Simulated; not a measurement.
# Stack of honeycomb BAs under 1T-NiS2, upper layer turned by 180° in a perpendicular field

Wanted: the out-of-plane response of the stack of honeycomb BAs under 1T-NiS2, upper layer turned by 180°. A positive field points along +c.

Main program and level: unnamed code; plane-wave DFT, PBE-D3(BJ), built-in PAW.

### 1. Starting point

The cell holds 5 atoms: 1 As, 1 B, 2 S and 1 Ni. Cell: a = 3.370 Å, b = 3.370 Å, c = 41.037 Å, α = 90.0°, β = 90.0°, γ = 120.0°. Regions: layer 1: honeycomb BAs, 2 atoms (1 As and 1 B); layer 2: 1T-NiS2, 3 atoms (2 S and 1 Ni). Vacuum lies along c.

### 2. Relaxation

The starting cell is a guess, so the in-plane lattice and the atoms are relaxed first, with the slab cut off from its images along the normal.

Input file input.yaml:

```yaml
crystal:
  lattice:
    - [3.37, 0.0, 0.0]
    - [-1.685, 2.9185056108, 0.0]
    - [0.0, 0.0, 41.0374127385]
  atoms:
    - { symbol: As, position: [0.6666666667, 0.3333333333, 0.4386241432] }
    - { symbol: B, position: [0.3333333333, 0.6666666667, 0.4386241432] }
    - { symbol: S, position: [0.6666666667, 0.3333333333, 0.511728167] }
    - { symbol: Ni, position: [0.3333333333, 0.6666666667, 0.5365520119] }
    - { symbol: S, position: [0.0, 0.0, 0.5613758568] }
  periodic: [true, true, false]
kpoints:
  mp_grid: { grid: [12, 12, 1] }
hamiltonian:
  xc: pbe
  dispersion: d3bj
scf:
  occupations: { method: fermi_dirac, width: 0.05 }
  convergence: { dr2_threshold: 1.0e-09 }
relax:
  f_tol: 0.004
  max_steps: 90
  cell: {}
output:
  write_potential: true
  write_density: true
  volumetric_format: npy
```

Started as:

```
$ dft run input.yaml --threads 2 --pin off --max-ram 3072MiB --backend cpu --events-out ev --progress --plain --runs-dir out
```

Numbers of over 12 decimals in the logs are rounded to 6 here.

Log:

```text
Warning: relax.cell: scf.convergence.dr2_threshold = 1e-9 eV is looser than the 2.21117830277e-10 eV advised for a relaxation that steers and ends on the stress (1e-10 eV for each atom of the cell: 5, times the square of relax.cell.stress_2d_tol = 0.05 N/m over 15.0 Å (the atoms' height at the walk's start and 5 Å past either face), 3.325e-2 GPa, over a crystal's default 0.05). What an SCF threshold leaves in a stress goes as its square root, and in the free energy as the threshold itself, and one threshold admits the most on a small cell: [figures from the program's tests cut] Set scf.convergence.dr2_threshold to 2.21117830277e-10 eV or tighter. [rest of the remark cut]
Engine: dft, x86_64-unknown-linux-gnu
Pseudopotentials: kind: paw
Pseudopotential: As, paw, valence charge 15, recommended cutoff 420 eV (normal), As.paw
Pseudopotential: B, paw, valence charge 3, recommended cutoff 420 eV (normal), B.paw
Pseudopotential: S, paw, valence charge 6, recommended cutoff 420 eV (normal), S.paw
Pseudopotential: Ni, paw, valence charge 18, recommended cutoff 420 eV (normal), Ni.paw
Functional definition: PBE
  parameter kappa = 0.804
  parameter beta = 0.066725
  exchange = pbe_x(kappa = kappa, mu = beta*pi^2/3)
  correlation = pbe_c(beta = beta)
Crystal: 5 atoms, lattice volume = 403.618 Å³
Basis set: ecut = 420 eV, 7973 PW (Γ), exchange–correlation on 48×48×576 points (8 copies of the dense FFT grid, shifted against one another)
Bands: 29, of which v1, the nominal top of the filled ones, is band 24 counted from 1 (23 counted from 0)
Symmetry: 6 space group operations
Space group: P3m1 (ITA 156), of the structure as read, at distance tolerance 7.4e-5 Å
k-points: 19 of 144 (time reversal used)
Non-local potential: As, projectors of the file, l = 0: 2, l = 1: 2, l = 2: 3, l = 3: 1
Non-local potential: B, projectors of the file, l = 0: 2, l = 1: 2, l = 2: 1
Non-local potential: S, projectors of the file, l = 0: 2, l = 1: 2, l = 2: 2
Non-local potential: Ni, projectors of the file, l = 0: 3, l = 1: 2, l = 2: 3, l = 3: 1
PAW form: soft (Blöchl's): semilocal exchange-correlation on the pseudo side does not see the compensation charge
PAW one-centre angular grid: As, 590 points (default); XC on 64 Gauss nodes
PAW one-centre angular grid: B, 110 points (default); XC on 64 Gauss nodes
PAW one-centre angular grid: S, 110 points (default); XC on 64 Gauss nodes
PAW one-centre angular grid: Ni, 590 points (default); XC on 64 Gauss nodes
Initial density: superposition of atomic densities (neutral atoms: chi_scale 0, normalization atom), corrected by the library's trained network
Initial wavefunctions: pseudopotential atomic-orbital guess
Functional: x = pbe(κ = 0.804, μ = 0.219515), c = pbe(β = 0.066725)
SCF iter   1: F=—  HF=-12656.853425 eV  |F-HF|=—  |Δ(HF+E_count)|=         —  Δρ=4.04e-3  dr2=2.50e-1  ethr=1.77e-3  ⟨swp⟩=15.2  Hψ=4102  notcnv=0
preconditioner: auto → LDOS  [insulator: Δε(μ)=0.311 eV  Ē_g=8.408 eV  σ=0.050 eV  W_gap=0.88  n_scr=24 (ndim 8)  ℏωp=10.1 eV  f_vac=0.780  D(μ)=0.12/eV (n_scr^D=2)  ε∞_Penn≈2.4  β→1.0]
SCF iter   2: F=—  HF=-12656.890632 eV  |F-HF|=—  |Δ(HF+E_count)|=   3.72e-2  Δρ=1.09e-2  dr2=7.88e-1  ethr=5.22e-4  ⟨swp⟩=4.7  Hψ=1184  notcnv=0  defer=1  recentre
SCF iter   3: F=—  HF=-12656.841655 eV  |F-HF|=—  |Δ(HF+E_count)|=   4.90e-2  Δρ=2.84e-3  dr2=5.06e-2  ethr=5.22e-4  ⟨swp⟩=3.8  Hψ=1157  notcnv=0
SCF iter   4: F=—  HF=-12656.838645 eV  |F-HF|=—  |Δ(HF+E_count)|=   3.01e-3  Δρ=2.70e-4  dr2=1.19e-3  ethr=1.05e-4  ⟨swp⟩=2.6  Hψ=825  notcnv=0
SCF iter   5: F=—  HF=-12656.838839 eV  |F-HF|=—  |Δ(HF+E_count)|=   1.94e-4  Δρ=2.33e-4  dr2=2.20e-4  ethr=2.47e-6  ⟨swp⟩=3.2  Hψ=1075  notcnv=0
SCF iter   6: F=—  HF=-12656.838834 eV  |F-HF|=—  |Δ(HF+E_count)|=   4.86e-6  Δρ=4.28e-5  dr2=7.80e-6  ethr=4.59e-7  ⟨swp⟩=2.5  Hψ=979  notcnv=0
SCF iter   7: F=—  HF=-12656.838735 eV  |F-HF|=—  |Δ(HF+E_count)|=   9.89e-5  Δρ=1.64e-5  dr2=1.28e-6  ethr=1.62e-8  ⟨swp⟩=3.3  Hψ=1236  notcnv=0
SCF iter   8: F=—  HF=-12656.838732 eV  |F-HF|=—  |Δ(HF+E_count)|=   2.39e-6  Δρ=3.12e-6  dr2=1.24e-7  ethr=2.66e-9  ⟨swp⟩=3.4  Hψ=1101  notcnv=0
SCF iter   9: F=—  HF=-12656.838733 eV  |F-HF|=—  |Δ(HF+E_count)|=   6.89e-8  Δρ=1.72e-6  dr2=1.73e-8  ethr=2.59e-10  ⟨swp⟩=3.0  Hψ=1106  notcnv=0
SCF iter  10: F=-12656.838733 eV  HF=-12656.838733 eV  |F-HF|=1.97e-8  |Δ(HF+E_count)|=   4.86e-8  Δρ=4.34e-7  dr2=5.86e-10  ethr=2.08e-12  ⟨swp⟩=10.4  Hψ=5116  notcnv=0
SCF 1 converged in 10 iterations: F = -12656.838733 eV  dr2 = 5.86e-10
  greatest PAW one-centre occupation: 1.000 electrons in one spin orbital (limit 2), on the Ni atom at site 3 (counted from 0), in its partial waves of l = 1
relax step   1: F+E_penalty+E_count = -12656.83873264 eV  Δ(F+E_penalty+E_count) = +0.000e0 eV  max|allowed force component| = 1.842e0 eV/Å  Δτ_max = 0.0000 Å  P = +3.778 N/m  Ω = 403.618 Å³  fix = [c, alpha, beta]  reactions: c +0.000 N/m  (10 SCF iters, accepted)
Crystal: 5 atoms, lattice volume = 400.146 Å³
Basis set: ecut = 420 eV, 7901 PW (Γ), exchange–correlation on 48×48×576 points (8 copies of the dense FFT grid, shifted against one another)
Initial density: handed on by an earlier stage of this run
Initial wavefunctions: those handed on with the density
iter 1 solved again at ethr=3.41e-4 eV; its pass at ethr=3.10e-3 eV (dr2=1.64e-1 eV) is discarded
SCF iter   1: F=—  HF=-12657.073709 eV  |F-HF|=—  |Δ(HF+E_count)|=         —  Δρ=9.37e-3  dr2=1.67e-1  ethr=3.41e-4  ⟨swp⟩=2.2  Hψ=4111  notcnv=0
preconditioner: auto → Resta (q_TF=auto, 1.916 Å⁻¹)  ε∞=2.5  [insulator: Δε(μ)=0.634 eV  Ē_g=8.326 eV  σ=0.050 eV  W_gap=1.00  n_scr=24 (ndim 8)  ℏωp=10.2 eV  f_vac=0.770  D(μ)=0.01/eV (n_scr^D=0)  ε∞_Penn≈2.5  vacuum switching on, ρ_ref=5.0e-3 e/Å³]
SCF iter   2: F=—  HF=-12657.083812 eV  |F-HF|=—  |Δ(HF+E_count)|=   1.01e-2  Δρ=8.92e-3  dr2=2.49e-1  ethr=3.41e-4  ⟨swp⟩=3.7  Hψ=986  notcnv=0
SCF iter   3: F=—  HF=-12657.099847 eV  |F-HF|=—  |Δ(HF+E_count)|=   1.60e-2  Δρ=1.15e-2  dr2=4.15e-1  ethr=3.41e-4  ⟨swp⟩=3.6  Hψ=1112  notcnv=0
SCF iter   4: F=—  HF=-12657.068284 eV  |F-HF|=—  |Δ(HF+E_count)|=   3.16e-2  Δρ=1.83e-3  dr2=2.32e-2  ethr=3.41e-4  ⟨swp⟩=2.4  Hψ=844  notcnv=0
SCF iter   5: F=—  HF=-12657.068476 eV  |F-HF|=—  |Δ(HF+E_count)|=   1.93e-4  Δρ=8.46e-4  dr2=5.34e-3  ethr=4.83e-5  ⟨swp⟩=2.1  Hψ=896  notcnv=0  defer=1
SCF iter   6: F=—  HF=-12657.068480 eV  |F-HF|=—  |Δ(HF+E_count)|=   3.61e-6  Δρ=4.14e-4  dr2=6.86e-4  ethr=1.11e-5  ⟨swp⟩=2.0  Hψ=749  notcnv=0  defer=1
[...]
SCF iter   9: F=—  HF=-12657.100240 eV  |F-HF|=—  |Δ(HF+E_count)|=   2.71e-6  Δρ=2.05e-5  dr2=6.14e-6  ethr=5.68e-8  ⟨swp⟩=2.5  Hψ=776  notcnv=0
SCF iter  10: F=—  HF=-12657.100243 eV  |F-HF|=—  |Δ(HF+E_count)|=   3.06e-6  Δρ=8.30e-6  dr2=3.87e-7  ethr=1.28e-8  ⟨swp⟩=2.3  Hψ=797  notcnv=0
SCF iter  11: F=—  HF=-12657.100243 eV  |F-HF|=—  |Δ(HF+E_count)|=   1.43e-7  Δρ=8.98e-7  dr2=6.81e-9  ethr=8.06e-10  ⟨swp⟩=3.3  Hψ=1223  notcnv=0
SCF iter  12: F=—  HF=-12657.100243 eV  |F-HF|=—  |Δ(HF+E_count)|=  8.37e-10  Δρ=1.26e-6  dr2=5.91e-9  ethr=1.42e-11  ⟨swp⟩=3.4  Hψ=1226  notcnv=0
SCF iter  13: F=-12657.100243 eV  HF=-12657.100243 eV  |F-HF|=8.19e-11  |Δ(HF+E_count)|=  2.11e-10  Δρ=2.05e-7  dr2=5.93e-10  ethr=2.08e-12  ⟨swp⟩=9.3  Hψ=4344  notcnv=0
SCF 3 converged in 13 iterations: F = -12657.100243 eV  dr2 = 5.93e-10
relax step   3: F+E_penalty+E_count = -12657.10024285 eV  Δ(F+E_penalty+E_count) = -3.172e-2 eV  max|allowed force component| = 6.479e-2 eV/Å  Δτ_max = 0.1066 Å  P = +0.367 N/m  Ω = 398.730 Å³  energy of the carried Pulay correction = +3.094e-4 eV  fix = [c, alpha, beta]  reactions: c +0.000 N/m  (13 SCF iters, accepted)
[...]
relax step   4: F+E_penalty+E_count = -12657.10085339 eV  Δ(F+E_penalty+E_count) = -6.105e-4 eV  max|allowed force component| = 1.914e-2 eV/Å  Δτ_max = 0.0100 Å  P = +0.138 N/m  Ω = 398.964 Å³  energy of the carried Pulay correction = +2.945e-4 eV  fix = [c, alpha, beta]  reactions: c +0.000 N/m  (11 SCF iters, accepted)
[...]
relax step   5: F+E_penalty+E_count = -12657.10100200 eV  Δ(F+E_penalty+E_count) = -1.486e-4 eV  max|allowed force component| = 1.005e-2 eV/Å  Δτ_max = 0.0096 Å  P = +0.050 N/m  Ω = 399.227 Å³  energy of the carried Pulay correction = +2.778e-4 eV  fix = [c, alpha, beta]  reactions: c +0.000 N/m  (9 SCF iters, accepted)
[...]
relax step   6: F+E_penalty+E_count = -12657.10101772 eV  Δ(F+E_penalty+E_count) = -1.573e-5 eV  max|allowed force component| = 1.295e-3 eV/Å  Δτ_max = 0.0035 Å  P = +0.005 N/m  Ω = 399.329 Å³  energy of the carried Pulay correction = +2.713e-4 eV  fix = [c, alpha, beta]  reactions: c +0.000 N/m  (9 SCF iters, accepted)
Initial wavefunctions: pseudopotential atomic-orbital guess (no wavefunctions were taken with the density)
iter 1 solved again at ethr=5.05e-7 eV; its pass at ethr=3.10e-3 eV (dr2=2.42e-4 eV) is discarded
SCF iter   1: F=—  HF=-12657.100840 eV  |F-HF|=—  |Δ(HF+E_count)|=         —  Δρ=6.08e-6  dr2=2.46e-8  ethr=5.05e-7  ⟨swp⟩=5.4  Hψ=6214  notcnv=0
eigensolver tolerance schedule: the retry pair's looser diagonalisation over-reported the residual by 9844.95 of it (diagonalisation noise at an unbounded share of the residual, at the tolerance the schedule requests for it); recorded, not acted on — ethr = c·dr2/N_el stays at c = 1.0e-1
preconditioner: auto → Resta (q_TF=auto, 1.917 Å⁻¹)  ε∞=2.5  [insulator: Δε(μ)=0.606 eV  Ē_g=8.221 eV  σ=0.050 eV  W_gap=0.99  n_scr=24 (ndim 8)  ℏωp=10.2 eV  f_vac=0.767  D(μ)=0.01/eV (n_scr^D=0)  ε∞_Penn≈2.5  vacuum switching on, ρ_ref=4.9e-3 e/Å³]
SCF iter   2: F=—  HF=-12657.100763 eV  |F-HF|=—  |Δ(HF+E_count)|=   7.76e-5  Δρ=6.53e-6  dr2=9.84e-8  ethr=5.13e-11  ⟨swp⟩=6.1  Hψ=2240  notcnv=0
SCF iter   3: F=—  HF=-12657.100763 eV  |F-HF|=—  |Δ(HF+E_count)|=   6.64e-8  Δρ=1.35e-5  dr2=6.15e-7  ethr=5.13e-11  ⟨swp⟩=2.5  Hψ=1054  notcnv=0  recentre
SCF iter   4: F=—  HF=-12657.100763 eV  |F-HF|=—  |Δ(HF+E_count)|=   4.77e-8  Δρ=1.74e-6  dr2=9.78e-9  ethr=5.13e-11  ⟨swp⟩=3.0  Hψ=1178  notcnv=0
SCF iter   5: F=—  HF=-12657.100763 eV  |F-HF|=—  |Δ(HF+E_count)|=   3.13e-9  Δρ=8.13e-7  dr2=9.52e-9  ethr=2.04e-11  ⟨swp⟩=2.3  Hψ=762  notcnv=0
SCF iter   6: F=-12657.100763 eV  HF=-12657.100763 eV  |F-HF|=2.86e-10  |Δ(HF+E_count)|=  1.80e-10  Δρ=4.15e-7  dr2=2.03e-10  ethr=2.08e-12  ⟨swp⟩=14.4  Hψ=4719  notcnv=0
SCF 7 converged in 6 iterations: F = -12657.100763 eV  dr2 = 2.03e-10
relax step   7: F+E_penalty+E_count = -12657.10076260 eV  Δ(F+E_penalty+E_count) = +2.551e-4 eV  max|allowed force component| = 1.340e-3 eV/Å  Δτ_max = 0.0000 Å  P = +0.000 N/m  Ω = 399.329 Å³  fix = [c, alpha, beta]  reactions: c +0.000 N/m  stress off target by 3.33e-4 N/m on what of the cell is left free  SCF on the basis re-selected at this cell (its energy is not comparable with the rows above)  (6 SCF iters)
basis re-selected at this cell: Δ(F+E_penalty+E_count) = +2.551e-4 eV, ΔP = -0.005 N/m vs the last step (what re-selecting the basis moved, of the pressure what is left beyond the Pulay correction that the steps carried, after the strain that the cell walked since its last selection, with what the two solves' SCF thresholds leave and, on support functions, any second-order correction that the steps lacked; it is no m [...]
WARN: The output density's exchange-correlation potential varies sharply where the density is thin. Do not read a vacuum level from v_tot or v_xc, or from such a field of the output density. On a cell that repeats whose density bears no net charge and no dipole along the vacuum's axis use v_es (v_loc + v_h of the components); under efield.dipole_correction with no amplitude use v_es + v_field, which holds any externa [...]
SCF converged after 6 iterations
Free energy (F): -12657.100763 eV
Harris-Foulkes:  -12657.100763 eV  (|F-HF|=2.86e-10)
Internal energy: -12657.100618 eV  (E = F + TS)
E sigma→0 (E₀):  -12657.100690 eV
Entropy (-TS):   -0.000145 eV (-0.029 meV/atom)
Fermi energy:    -5.146602 eV
--- Per-component energies (eV) ---
  E_band       = -1363.029347
  E_kinetic    = 644.449081
  E_local      = -172338.017205  (includes V_loc(G=0)·N_el)
  E_nonlocal   = 30.609728
  E_hartree    = 85499.920558
  E_xc         = -388.941927
  E_vxc        = -399.808861  (∫ρ·V_xc dr)
  E_paw        = -4741.188487  (= ΣΔE_a)
  E_vpaw       = -300.102945  (= ΣTr[D̂ρ^β])
  E_aug_tail   = 0.000505  (compensation charges beyond the density's cutoff)
  E_ewald      = 78637.307713
  E_disp       = -1.240583  (pairwise vdW)
  E_smearing   = -0.000145  (= −TS)
  E_closure    = 0.000000  (closes the sum)
  Σ components = -12657.100763   (vs F -12657.100763, Δ=0.00e0)
--- Forces (eV/Å), atoms counted from 1 ---
  atom   1  As     0.00000000    -0.00000000     0.00079404
  atom   2  B     -0.00000000     0.00000000     0.00083969
  atom   3  S     -0.00000000    -0.00000000    -0.00134029
  atom   4  Ni    -0.00000000     0.00000000    -0.00047263
  atom   5  S     -0.00000000     0.00000000     0.00017820
  max |Σ_I F_I| component: 9.92e-7 eV/Å
--- 2D stress c σ (N/m, compression-positive) ---
        0.000333      -0.000000      -0.000000
       -0.000000       0.000333      -0.000000
       -0.000000      -0.000000       0.000000
  P = ½ c Tr σ = 0.0003 N/m
--- Band table (eV; the first three rows and the last of 19) ---
  k-point 0: bands = [... 20 lower, -6.6790, -6.0528, -5.5163, -5.5163, -3.6105, -3.6105, -1.3417, -1.1428, ... 1 higher]
  k-point 1: bands = [... 20 lower, -6.7967, -5.9450, -5.7573, -5.5956, -3.9656, -3.6637, -1.2468, -1.0289, ... 1 higher]
  k-point 2: bands = [... 20 lower, -7.1312, -6.1792, -5.8499, -5.6739, -4.6434, -3.7524, -1.5839, -0.6865, ... 1 higher]
  k-point 18: bands = [... 20 lower, -7.6186, -6.9938, -6.8334, -5.4093, -4.6230, -4.6157, -4.2304, 0.8130, ... 1 higher]
  the weakly bound empty levels are not read free of the cell's end (no_gap_told)
--- Relaxed structure (6 steps of the walk, 6 accepted, 1 SCFs on fresh bases) ---
  F+E_penalty+E_count = -12657.10076260 eV   max|allowed force component| = 1.340e-3 eV/Å   (the final SCF, on the basis selected at the relaxed cell)
  cell:  # Å, volume = 399.3292 Å³
    - [3.352048, 0, 0]
    - [-1.676024, 2.902959, 0]
    - [0, 0, 41.0374127385]
  atoms:
    - { symbol: As, position: [0.666667, 0.333333, 0.434192] }
    - { symbol: B, position: [0.333333, 0.666667, 0.431800] }
    - { symbol: S, position: [0.666667, 0.333333, 0.511998] }
    - { symbol: Ni, position: [0.333333, 0.666667, 0.540249] }
    - { symbol: S, position: [0, 0, 0.568665] }
```

It took 3.1 min on 2 threads of AMD EPYC (Zen 3), shared host; peak memory 0.71 GiB; 5.6 min of CPU time.

This run has no spin polarisation, although Ni can carry a moment.

Step by step:

```
step  energy less that of the first step (eV)  largest force component (eV/Å)  volume (Å³)
   1                                   0.0000                          1.8417       403.62
   2                                  -0.2298                          0.5590       400.15
   3                                  -0.2615                          0.0648       398.73
   4                                  -0.2621                          0.0191       398.96
   5                                  -0.2623                          0.0101       399.23
   6                                  -0.2623                          0.0013       399.33
  7*                                  -0.2620                          0.0013       399.33
```

Relaxation steps marked * repeat the geometry before them on a plane-wave basis chosen anew for their cell, so energy and pressure can jump there.

The run keeps the 6 symmetry operations that it works with, so distortions that break them were not tested.

```
cell as run  before  after  change
      a (Å)   3.370  3.352  -0.5 %
      b (Å)   3.370  3.352  -0.5 %
```

The atoms that moved most (Å, along periodic axes as changes of fractional coordinates times the final cell, across vacuum about the mean position):

```
atom     dx     dy      dz  length
  S5  0.000  0.000   0.299   0.299
  B2  0.000  0.000  -0.280   0.280
 As1  0.000  0.000  -0.182   0.182
 Ni4  0.000  0.000   0.152   0.152
  S3  0.000  0.000   0.011   0.011
```

The relaxed structure:

```xyz
5
Lattice="3.3520 0.0000 0.0000 -1.6760 2.9030 0.0000 0.0000 0.0000 41.0374" Properties=species:S:1:pos:R:3
As    1.6760    0.9677   17.8181
B     0.0000    1.9353   17.7200
S     1.6760    0.9677   21.0111
Ni    0.0000    1.9353   22.1704
S     0.0000    0.0000   23.3366
```

This step gave:

| Item | Value |
| --- | --- |
| energy at zero smearing | -12657.1007 eV |

The lattice constant a goes from 3.370 to 3.352 Å.

[end of part 1 of 2]

[Logs are printed without paths, hosts, clocks, repeated set-up lines and the standing remarks that a program may print on its own settings, such as how far it seeks lower states.]

[Hosts, paths, dates, database ids (printed as entryN), source tags and the programs' standing remarks are cut or masked in the printed files.]

[Maps of the electrostatic potential energy from the program leave out the sawtooth potential of an applied field or a dipole correction, so their vacuum need not be flat; planar profiles and work functions include it.]
